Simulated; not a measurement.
## TiTe2 monolayer (2H): optical mode 2 E'' to A2 single part against strain, fitted and tested on a withheld row

System: TiTe2 monolayer (2H), 1 Ti and 2 Te in the cell. From the study “TiTe2 monolayer (2H) under uniaxial strain along a, the zigzag direction, with the width clamped”.

Method: DFT PBE, scalar-relativistic, plane waves, PAW; PAW set soft_1. Settings shared by all rows: cutoff 420 eV, 12×12×1 k-mesh, Gaussian occupations, smearing width 0.01 eV. The width is clamped, so the contraction across the strain that a free sheet shows is left out. At strain (%) -3 and -2 the gap on the mesh is under 0.05 eV, where mesh and smearing no longer suit, so these members are left out. These are harmonic frequencies at zero temperature: anharmonic shifts, linewidths and thermal expansion are left out. Spin-orbit coupling is left out, which can matter for the heavy elements here. The starting cell was built on a prototype and not taken from a measurement. Only the zone centre was solved, so an instability at another wavevector cannot show here. In a sheet the LO-TO splitting vanishes at the zone centre, so no such term is missing here.

Optical modes are counted from below at rest and tracked from member to member by their patterns, and modes that stay within 0.3 cm⁻¹ of each other stand once; members with a gap under 0.05 eV are left out; the cell is clamped and the atoms are relaxed; all runs use 12×12×1 k points and Gaussian smearing of 0.01 eV.

The table, with one value held back:

```
strain (%)  optical mode 2 E'' to A2 single part (cm⁻¹)
        -1                                        57.01
         0                                        57.06
         1                                        56.81
         2                                            ?
         3                                        55.57
         4                                        54.61
         5                                        53.45
```

Choose a law, fit it, and give the withheld optical mode 2 E'' to A2 single part (strain = 2 %).

**Law.** A mode that keeps its pattern shifts smoothly with strain, linearly at first; a parabola holds the slope and its change. In symbols, ω = c0 + c1 x + c2 x², x in %, with optical mode 2 E'' to A2 single part in cm⁻¹.

**Fit.** Least squares on 6 rows gives c0 = 57.0332, c1 = -0.12031 and c2 = -0.1201.

```
strain (%)  computed     fit  computed − fit
        -1     57.01  57.033          -0.023
         0     57.06  57.033           0.027
         1     56.81  56.793           0.017
         3     55.57  55.591          -0.021
         4     54.61  54.630          -0.020
         5     53.45  53.429           0.021
```

At zero strain the mode shifts by -0.12 cm⁻¹, or -0.211 %, for each percent of strain.

**Prediction.** At strain = 2 % the law predicts 56.312 cm⁻¹. The computed value is 56.31 cm⁻¹, within one unit of its last digit of the prediction. The row lies between fitted rows, so this is an interpolation. The miss is of the size of the rounding of the printed values.

Wall times in the study that this comes from, which may hold more runs than are used here (PBE, TiTe2, 3 atoms, k-mesh 12×12×1, cutoff 420 eV), all on 4 threads of Arm Neoverse V1, shared host:

| run | runs | wall time |
| --- | --- | --- |
| cell relaxation | 2 | 21 to 38 s each |
| DFPT phonons | 7 | 93 s to 2.5 min each |
| relaxation of atoms | 6 | 50 to 54 s each |

[Logs are printed without paths, hosts, clocks, repeated set-up lines and the standing remarks that a program may print on its own settings, such as how far it seeks lower states.]

[Hosts, paths, dates, database ids (printed as entryN), source tags and the programs' standing remarks are cut or masked in the printed files.]
